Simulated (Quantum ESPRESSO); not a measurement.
# 1T-HfTe2, 1 layer, stepped through biaxial strain, part 2 of 6

Aim: how the results for 1T-HfTe2, 1 layer change with biaxial strain.

Quantum ESPRESSO 7.5; plane-wave DFT, PBE, GBRV ultrasoft pseudopotentials.

So far. Step 2 (Relaxing cell and ions of the reference):  The last row is no step: it is a fresh SCF in the final cell with a new plane-wave basis, +1 meV from the row before.

## Step 3: Relaxation with pw.x, -4 %

The input, m0.relax.in:

```
&control
  prefix = 'm0.relax'
  outdir = './out'
  pseudo_dir = './pseudo'
  nstep = 40
  forc_conv_thr = 0.0003
  calculation = 'relax'
  tstress = .true.
/
&system
  ibrav = 0
  nat = 3
  ntyp = 2
  ecutwfc = 50
  ecutrho = 250
  occupations = 'smearing'
  smearing = 'fd'
  degauss = 0.002
/
&electrons
  conv_thr = 1e-09
  mixing_beta = 0.4
  electron_maxstep = 120
  mixing_mode = 'plain'
/
&ions
/
ATOMIC_SPECIES
  Te  127.6000  te_pbe_v1.uspp.F.UPF
  Hf  178.4900  hf_pbe_v1.uspp.F.UPF
CELL_PARAMETERS angstrom
  3.82730872800000 0.00000000000000 0.00000000000000
  -1.91365436352000 3.31454658624000 0.00000000000000
  0.00000000000000 0.00000000000000 18.79314733000000
ATOMIC_POSITIONS crystal
  Te  0.666666666700 0.333333333300 0.406005557800
  Hf  0.000000000000 0.000000000000 0.500000000000
  Te  0.333333333300 0.666666666700 0.593994442200
K_POINTS automatic
  12 12 1 0 0 0
```

Launch:

```
$ OMP_NUM_THREADS=1 mpirun -n 4 pw.x -nk 4 -in m0.relax.in > m0.relax.out
```

Output:

```text
[banner, memory and clock lines left out]
Program PWSCF v.7.5 starts
[citation notice left out]

[...]
Message from routine setup:
[...]
bravais-lattice index     =            0
     lattice parameter (alat)  =       7.2326  a.u.
     unit-cell volume          =    1608.8433 (a.u.)^3
     number of atoms/cell      =            3
     number of atomic types    =            2
     number of electrons       =        24.00
     number of Kohn-Sham states=           16
     kinetic-energy cutoff     =      50.0000  Ry
     charge density cutoff     =     250.0000  Ry
     scf convergence threshold =      1.0E-09
     mixing beta               =       0.4000
     number of iterations used =            8  plain     mixing
     energy convergence thresh.=      1.0E-04
     force convergence thresh. =      3.0E-04
     Exchange-correlation= SLA  PW   PBE  PBE
                           (   1   4   3   4   0   0   0)
     nstep                     =           40

[...]
PseudoPot. # 1 for Te read from file:
     ./pseudo/te_pbe_v1.uspp.F.UPF
     Pseudo is Ultrasoft + core correction, Zval =  6.0
     Generated by new atomic code, or converted to UPF format
     Using radial grid of  891 points,  5 beta functions with:
                l(1) =   0
                l(2) =   0
                l(3) =   1
                l(4) =   1
                l(5) =   2
     Q(r) pseudized with  6 coefficients,  rinner =    1.800   1.800   1.800
                                                       1.800   1.800

     PseudoPot. # 2 for Hf read from file:
     ./pseudo/hf_pbe_v1.uspp.F.UPF
     Pseudo is Ultrasoft + core correction, Zval = 12.0
     Generated by new atomic code, or converted to UPF format
     Using radial grid of  921 points,  8 beta functions with:
                l(1) =   0
                l(2) =   0
                l(3) =   0
                l(4) =   1
                l(5) =   1
                l(6) =   2
                l(7) =   2
                l(8) =   3
     Q(r) pseudized with  6 coefficients,  rinner =    1.200   1.200   1.200
                                                       1.200   1.200   1.200
                                                       1.200

     atomic species   valence    mass     pseudopotential
     Te                6.00   127.60000     Te( 1.00)
     Hf               12.00   178.49000     Hf( 1.00)

     12 Sym. Ops., with inversion, found

[...]
number of k points=    19  Fermi-Dirac smearing, width (Ry)=  0.0020
[...]
Dense  grid:   107483 G-vectors     FFT dimensions: (  40,  40, 180)

     Smooth grid:    76815 G-vectors     FFT dimensions: (  36,  36, 160)

     Check: negative core charge=   -0.000004

     Initial potential from superposition of free atoms

     starting charge      21.9996, renormalised to      24.0000

     negative rho (up, down):  1.181E-01 0.000E+00
     Starting wfcs are   21 randomized atomic wfcs

     per-process dynamical memory:    86.0 Mb

     Self-consistent Calculation

     iteration #  1     ecut=    50.00 Ry     beta= 0.40
     Davidson diagonalization with overlap
     ethr =  1.00E-02,  avg # of iterations =  2.9

     negative rho (up, down):  1.143E-01 0.000E+00

     total energy              =    -212.07970277 Ry
     estimated scf accuracy    <       1.09518090 Ry

     iteration #  2     ecut=    50.00 Ry     beta= 0.40
[...]
negative rho (up, down):  1.133E-01 0.000E+00

[...]
total energy              =    -212.09126928 Ry
     estimated scf accuracy    <       0.14051721 Ry

     iteration #  3     ecut=    50.00 Ry     beta= 0.40
[...]
negative rho (up, down):  1.137E-01 0.000E+00

[...]
total energy              =    -212.13243202 Ry
     estimated scf accuracy    <       0.03359618 Ry

     iteration #  4     ecut=    50.00 Ry     beta= 0.40
[...]
negative rho (up, down):  1.146E-01 0.000E+00

[...]
total energy              =    -212.13621530 Ry
     estimated scf accuracy    <       0.00666167 Ry

     iteration #  5     ecut=    50.00 Ry     beta= 0.40
[...]
negative rho (up, down):  1.147E-01 0.000E+00

[...]
total energy              =    -212.13548480 Ry
     estimated scf accuracy    <       0.00515914 Ry

     iteration #  6     ecut=    50.00 Ry     beta= 0.40
[...]
negative rho (up, down):  1.150E-01 0.000E+00

[...]
total energy              =    -212.13678210 Ry
     estimated scf accuracy    <       0.00093871 Ry

[...]
iteration # 11     ecut=    50.00 Ry     beta= 0.40
[...]
negative rho (up, down):  1.150E-01 0.000E+00

[...]
total energy              =    -212.13691918 Ry
     estimated scf accuracy    <       0.00000012 Ry

     iteration # 12     ecut=    50.00 Ry     beta= 0.40
[...]
negative rho (up, down):  1.150E-01 0.000E+00

[...]
total energy              =    -212.13691917 Ry
     estimated scf accuracy    <       0.00000006 Ry

     iteration # 13     ecut=    50.00 Ry     beta= 0.40
[...]
negative rho (up, down):  1.150E-01 0.000E+00

[...]
total energy              =    -212.13691917 Ry
     estimated scf accuracy    <          1.0E-08 Ry

     iteration # 14     ecut=    50.00 Ry     beta= 0.40
[...]
negative rho (up, down):  1.150E-01 0.000E+00

[...]
End of self-consistent calculation

          k = 0.0000 0.0000 0.0000 (  9613 PWs)   bands (ev):

   -62.4824 -31.1331 -31.1160 -31.1160 -12.1858 -11.0940  -4.6718  -1.8493
    -1.8493  -1.5125   0.7576   0.7576   1.0888   1.1955   1.1955   3.7707

          k = 0.0000 0.0962 0.0000 (  9574 PWs)   bands (ev):

   -62.4822 -31.1316 -31.1232 -31.1177 -12.1031 -11.0620  -4.5749  -2.2887
    -1.8249  -1.1931  -0.1615   0.2859   1.0700   1.6262   1.6662   3.9164

[...]
the Fermi energy is     0.1116 ev

!    total energy              =    -212.13691917 Ry
     estimated scf accuracy    <          3.6E-10 Ry
     smearing contrib. (-TS)   =      -0.00011386 Ry
     internal energy E=F+TS    =    -212.13680531 Ry

     The total energy is F=E-TS. E is the sum of the following terms:
     one-electron contribution =    -552.47685626 Ry
     hartree contribution      =     276.89004003 Ry
     xc contribution           =    -104.73671535 Ry
     ewald contribution        =     168.18672627 Ry

     convergence has been achieved in  14 iterations

     negative rho (up, down):  1.150E-01 0.000E+00

     Forces acting on atoms (cartesian axes, Ry/au):

     atom    1 type  1   force =     0.00000000    0.00000000   -0.02966214
     atom    2 type  2   force =    -0.00000000    0.00000000    0.00000000
     atom    3 type  1   force =     0.00000000    0.00000000    0.02966214

     Total force =     0.041949     Total SCF correction =     0.000026

     Computing stress (Cartesian axis) and pressure

     negative rho (up, down):  1.150E-01 0.000E+00
          total   stress  (Ry/bohr**3)                   (kbar)     P=       20.59
   0.00014713  -0.00000000   0.00000000           21.64       -0.00        0.00
  -0.00000000   0.00014713   0.00000000           -0.00       21.64        0.00
   0.00000000   0.00000000   0.00012560            0.00        0.00       18.48

     BFGS Geometry Optimization
     Energy error            =      1.8E-03 Ry
     Gradient error          =      3.0E-02 Ry/Bohr

     number of scf cycles    =   1
     number of bfgs steps    =   0

     energy             new  =    -212.1369191741 Ry

     new trust radius        =       0.0296621418 bohr
     new conv_thr            =       0.0000000010 Ry

ATOMIC_POSITIONS (crystal)
Te               0.6666666667        0.3333333333        0.4051703316
Hf              -0.0000000000        0.0000000000        0.5000000000
Te               0.3333333333        0.6666666667        0.5948296684

[...]
NEW-OLD atomic charge density approx. for the potential

     Check: negative core charge=   -0.000004

     negative rho (up, down):  1.150E-01 0.000E+00

     per-process dynamical memory:    93.6 Mb

[...]
!    total energy              =    -212.13847968 Ry
[...]
Total force =     0.032484     Total SCF correction =     0.000028
[...]
number of bfgs steps    =   1
[...]
energy             new  =    -212.1384796752 Ry
[...]
new trust radius        =       0.0326283560 bohr
[...]
!    total energy              =    -212.13974208 Ry
[...]
Total force =     0.022273     Total SCF correction =     0.000008
[...]
number of bfgs steps    =   2
[...]
energy             new  =    -212.1397420799 Ry
[...]
new trust radius        =       0.0489425340 bohr
[...]
!    total energy              =    -212.14076583 Ry
[...]
Total force =     0.007395     Total SCF correction =     0.000002
[...]
number of bfgs steps    =   3
[...]
energy             new  =    -212.1407658340 Ry
[...]
new trust radius        =       0.0243263366 bohr
[...]
!    total energy              =    -212.14089603 Ry
[...]
Total force =     0.000195     Total SCF correction =     0.000011
[...]
number of bfgs steps    =   4
[...]
energy             new  =    -212.1408960344 Ry
[...]
new trust radius        =       0.0006599179 bohr
[...]
Self-consistent Calculation

     iteration #  1     ecut=    50.00 Ry     beta= 0.40
     Davidson diagonalization with overlap
     ethr =  1.00E-06,  avg # of iterations =  2.0

     Threshold (ethr) on eigenvalues was too large:
     Diagonalizing with lowered threshold

     Davidson diagonalization with overlap
     ethr =  1.02E-10,  avg # of iterations =  5.1

     negative rho (up, down):  1.151E-01 0.000E+00

     total energy              =    -212.14089610 Ry
     estimated scf accuracy    <       0.00000008 Ry

[...]
iteration #  7     ecut=    50.00 Ry     beta= 0.40
[...]
negative rho (up, down):  1.151E-01 0.000E+00

[...]
End of self-consistent calculation

          k = 0.0000 0.0000 0.0000 (  9613 PWs)   bands (ev):

   -62.5594 -31.1684 -31.1665 -31.1665 -11.9963 -11.0605  -4.6237  -1.6023
    -1.5500  -1.5500   0.8539   0.8539   0.9810   1.2990   1.2990   3.7391

          k = 0.0000 0.0962 0.0000 (  9574 PWs)   bands (ev):

   -62.5592 -31.1732 -31.1681 -31.1670 -11.9166 -11.0242  -4.5265  -2.0964
    -1.5305  -1.1970  -0.0546   0.4094   1.0364   1.6269   1.7328   3.8652

[...]
the Fermi energy is     0.1008 ev

!    total energy              =    -212.14089613 Ry
     estimated scf accuracy    <          5.0E-12 Ry
     smearing contrib. (-TS)   =      -0.00010251 Ry
     internal energy E=F+TS    =    -212.14079362 Ry

     The total energy is F=E-TS. E is the sum of the following terms:
     one-electron contribution =    -541.45120280 Ry
     hartree contribution      =     271.37554079 Ry
     xc contribution           =    -104.65459974 Ry
     ewald contribution        =     162.58946814 Ry

     convergence has been achieved in   7 iterations

     negative rho (up, down):  1.151E-01 0.000E+00

     Forces acting on atoms (cartesian axes, Ry/au):

     atom    1 type  1   force =     0.00000000    0.00000000   -0.00000172
     atom    2 type  2   force =     0.00000000    0.00000000    0.00000000
     atom    3 type  1   force =     0.00000000    0.00000000    0.00000172

     Total force =     0.000002     Total SCF correction =     0.000004
     SCF correction compared to forces is large: reduce conv_thr to get better values

     Computing stress (Cartesian axis) and pressure

     negative rho (up, down):  1.151E-01 0.000E+00
          total   stress  (Ry/bohr**3)                   (kbar)     P=        8.94
   0.00008997  -0.00000000   0.00000000           13.24       -0.00        0.00
  -0.00000000   0.00008997   0.00000000           -0.00       13.24        0.00
   0.00000000   0.00000000   0.00000240            0.00        0.00        0.35

     Energy error            =      9.3E-08 Ry
     Gradient error          =      1.7E-06 Ry/Bohr

     bfgs converged in   6 scf cycles and   5 bfgs steps
     (criteria: energy <  1.0E-04 Ry, force <  3.0E-04 Ry/Bohr)

     End of BFGS Geometry Optimization

     Final energy             =    -212.1408961274 Ry

     File ./out/m0.relax.bfgs deleted, as requested
Begin final coordinates

ATOMIC_POSITIONS (crystal)
Te               0.6666666667        0.3333333333        0.4021698968
Hf              -0.0000000000        0.0000000000        0.5000000000
Te               0.3333333333        0.6666666667        0.5978301032
End final coordinates

[...]
```

Run time: 2.4 min. Hardware: 4 MPI ranks of Arm Neoverse V1, shared host; peak memory 1.1 GiB.

Step by step:

| step | energy less that of the first step (eV) | largest force (eV/Å) |
| --- | --- | --- |
| 1 | 0.0000 | 0.7626 |
| 2 | -0.0212 | 0.5906 |
| 3 | -0.0384 | 0.4049 |
| 4 | -0.0523 | 0.1344 |
| 5 | -0.0541 | 0.0036 |
| 6 | -0.0541 | 0.0000 |

The atoms that moved most (Å):

| atom | dx | dy | dz | length |
| --- | --- | --- | --- | --- |
| Te1 | 0.000 | 0.000 | -0.072 | 0.072 |
| Te3 | 0.000 | 0.000 | 0.072 | 0.072 |

The relaxed structure:

```
CELL_PARAMETERS angstrom
3.82731 0.00000 0.00000
-1.91365 3.31455 0.00000
0.00000 0.00000 18.79315
ATOMIC_POSITIONS crystal
Te 0.66667 0.33333 0.40217
Hf 0.00000 0.00000 0.50000
Te 0.33333 0.66667 0.59783
```

The relaxation lowers the energy by 18 meV an atom.

This step gave:

```
free energy             : -2886.3239 eV
energy at zero smearing : -2886.3232 eV
Fermi energy            : 0.1008 eV
```

## Step 4: SCF with pw.x, -4 %

The self-consistent run of this member.

The input, m0.scf.in:

```
&control
  prefix = 'm0.scf'
  outdir = './out'
  pseudo_dir = './pseudo'
  calculation = 'scf'
  tprnfor = .true.
/
&system
  ibrav = 0
  nat = 3
  ntyp = 2
  ecutwfc = 40
  ecutrho = 200
  occupations = 'smearing'
  smearing = 'fd'
  degauss = 0.002
  nbnd = 16
/
&electrons
  conv_thr = 1e-09
  mixing_beta = 0.4
  electron_maxstep = 120
  mixing_mode = 'plain'
/
ATOMIC_SPECIES
  Te  127.6000  te_pbe_v1.uspp.F.UPF
  Hf  178.4900  hf_pbe_v1.uspp.F.UPF
CELL_PARAMETERS angstrom
  3.82730872800000 0.00000000000000 0.00000000000000
  -1.91365436352000 3.31454658624000 0.00000000000000
  0.00000000000000 0.00000000000000 18.79314733000000
ATOMIC_POSITIONS crystal
  Te  0.666666666700 0.333333333300 0.402169896800
  Hf  0.000000000000 0.000000000000 0.500000000000
  Te  0.333333333300 0.666666666700 0.597830103200
K_POINTS automatic
  12 12 1 0 0 0
```

Launch:

```
$ OMP_NUM_THREADS=1 mpirun -n 4 pw.x -nk 4 -in m0.scf.in > m0.scf.out
```

Output:

```text
[banner, memory and clock lines left out]
Program PWSCF v.7.5 starts
[citation notice left out]

[...]
Message from routine setup:
[...]
bravais-lattice index     =            0
     lattice parameter (alat)  =       7.2326  a.u.
     unit-cell volume          =    1608.8433 (a.u.)^3
     number of atoms/cell      =            3
     number of atomic types    =            2
     number of electrons       =        24.00
     number of Kohn-Sham states=           16
     kinetic-energy cutoff     =      40.0000  Ry
     charge density cutoff     =     200.0000  Ry
     scf convergence threshold =      1.0E-09
     mixing beta               =       0.4000
     number of iterations used =            8  plain     mixing
     Exchange-correlation= SLA  PW   PBE  PBE
                           (   1   4   3   4   0   0   0)

[...]
PseudoPot. # 1 for Te read from file:
     ./pseudo/te_pbe_v1.uspp.F.UPF
     Pseudo is Ultrasoft + core correction, Zval =  6.0
     Generated by new atomic code, or converted to UPF format
     Using radial grid of  891 points,  5 beta functions with:
                l(1) =   0
                l(2) =   0
                l(3) =   1
                l(4) =   1
                l(5) =   2
     Q(r) pseudized with  6 coefficients,  rinner =    1.800   1.800   1.800
                                                       1.800   1.800

     PseudoPot. # 2 for Hf read from file:
     ./pseudo/hf_pbe_v1.uspp.F.UPF
     Pseudo is Ultrasoft + core correction, Zval = 12.0
     Generated by new atomic code, or converted to UPF format
     Using radial grid of  921 points,  8 beta functions with:
                l(1) =   0
                l(2) =   0
                l(3) =   0
                l(4) =   1
                l(5) =   1
                l(6) =   2
                l(7) =   2
                l(8) =   3
     Q(r) pseudized with  6 coefficients,  rinner =    1.200   1.200   1.200
                                                       1.200   1.200   1.200
                                                       1.200

     atomic species   valence    mass     pseudopotential
     Te                6.00   127.60000     Te( 1.00)
     Hf               12.00   178.49000     Hf( 1.00)

     12 Sym. Ops., with inversion, found

[...]
number of k points=    19  Fermi-Dirac smearing, width (Ry)=  0.0020
[...]
Dense  grid:    76815 G-vectors     FFT dimensions: (  36,  36, 160)

     Smooth grid:    55133 G-vectors     FFT dimensions: (  30,  30, 144)

     Check: negative core charge=   -0.000010

     Initial potential from superposition of free atoms

     starting charge      21.9996, renormalised to      24.0000

     negative rho (up, down):  1.172E-01 0.000E+00
     Starting wfcs are   21 randomized atomic wfcs

     per-process dynamical memory:    64.4 Mb

     Self-consistent Calculation

     iteration #  1     ecut=    40.00 Ry     beta= 0.40
     Davidson diagonalization with overlap
     ethr =  1.00E-02,  avg # of iterations =  2.7

     negative rho (up, down):  1.129E-01 0.000E+00

     total energy              =    -212.07620271 Ry
     estimated scf accuracy    <       1.15360894 Ry

     iteration #  2     ecut=    40.00 Ry     beta= 0.40
[...]
negative rho (up, down):  1.118E-01 0.000E+00

[...]
total energy              =    -212.09351091 Ry
     estimated scf accuracy    <       0.15000373 Ry

     iteration #  3     ecut=    40.00 Ry     beta= 0.40
[...]
negative rho (up, down):  1.119E-01 0.000E+00

[...]
total energy              =    -212.12972092 Ry
     estimated scf accuracy    <       0.10680258 Ry

     iteration #  4     ecut=    40.00 Ry     beta= 0.40
[...]
negative rho (up, down):  1.127E-01 0.000E+00

[...]
total energy              =    -212.13768505 Ry
     estimated scf accuracy    <       0.00859857 Ry

     iteration #  5     ecut=    40.00 Ry     beta= 0.40
[...]
negative rho (up, down):  1.129E-01 0.000E+00

[...]
total energy              =    -212.13872785 Ry
     estimated scf accuracy    <       0.00734144 Ry

     iteration #  6     ecut=    40.00 Ry     beta= 0.40
[...]
negative rho (up, down):  1.131E-01 0.000E+00

[...]
total energy              =    -212.14027017 Ry
     estimated scf accuracy    <       0.00021290 Ry

[...]
iteration # 10     ecut=    40.00 Ry     beta= 0.40
[...]
negative rho (up, down):  1.131E-01 0.000E+00

[...]
total energy              =    -212.14025172 Ry
     estimated scf accuracy    <       0.00000098 Ry

     iteration # 11     ecut=    40.00 Ry     beta= 0.40
[...]
negative rho (up, down):  1.131E-01 0.000E+00

[...]
total energy              =    -212.14025163 Ry
     estimated scf accuracy    <       0.00000025 Ry

     iteration # 12     ecut=    40.00 Ry     beta= 0.40
[...]
negative rho (up, down):  1.131E-01 0.000E+00

[...]
total energy              =    -212.14025171 Ry
     estimated scf accuracy    <       0.00000021 Ry

     iteration # 13     ecut=    40.00 Ry     beta= 0.40
[...]
negative rho (up, down):  1.131E-01 0.000E+00

[...]
End of self-consistent calculation

          k = 0.0000 0.0000 0.0000 (  6893 PWs)   bands (ev):

   -62.5684 -31.1750 -31.1735 -31.1735 -12.0014 -11.0655  -4.6285  -1.6090
    -1.5553  -1.5553   0.8488   0.8488   0.9726   1.2942   1.2942   3.5596

          k = 0.0000 0.0962 0.0000 (  6901 PWs)   bands (ev):

   -62.5682 -31.1802 -31.1751 -31.1737 -11.9217 -11.0292  -4.5314  -2.1020
    -1.5357  -1.2031  -0.0596   0.4044   1.0291   1.6198   1.7280   3.6995

[...]
the Fermi energy is     0.0962 ev

!    total energy              =    -212.14025174 Ry
     estimated scf accuracy    <          2.6E-10 Ry
     smearing contrib. (-TS)   =      -0.00010257 Ry
     internal energy E=F+TS    =    -212.14014917 Ry

     The total energy is F=E-TS. E is the sum of the following terms:
     one-electron contribution =    -541.43542826 Ry
     hartree contribution      =     271.36333264 Ry
     xc contribution           =    -104.65752166 Ry
     ewald contribution        =     162.58946811 Ry

     convergence has been achieved in  13 iterations

     negative rho (up, down):  1.131E-01 0.000E+00

     Forces acting on atoms (cartesian axes, Ry/au):

     atom    1 type  1   force =     0.00000000    0.00000000    0.00004480
     atom    2 type  2   force =    -0.00000000    0.00000000    0.00000000
     atom    3 type  1   force =     0.00000000    0.00000000   -0.00004480

     Total force =     0.000063     Total SCF correction =     0.000036
     SCF correction compared to forces is large: reduce conv_thr to get better values

[...]
```

It took 19 s on 4 MPI ranks; peak memory 0.89 GiB; 74 s of CPU time.

This step gave:

```
free energy                          : -2886.3152 eV
energy at zero smearing              : -2886.3145 eV
Fermi energy                         : 0.0962 eV
valence top, on the run's zero       : 0.8488 eV
conduction bottom, on the run's zero : 9.77e-4 eV
```

By band count these two levels touch or overlap: there is no gap, and they are no band edges.

(Part 2 of 6 ends here.)

[Logs are printed without paths, hosts, clocks, repeated set-up lines and the standing remarks that a program may print on its own settings, such as how far it seeks lower states.]

[Hosts, paths, dates, database ids (printed as entryN), source tags and the programs' standing remarks are cut or masked in the printed files.]

[Maps of the electrostatic potential energy from the unnamed code leave out the sawtooth potential of an applied field or a dipole correction, so their vacuum need not be flat; planar profiles and work functions include it.]
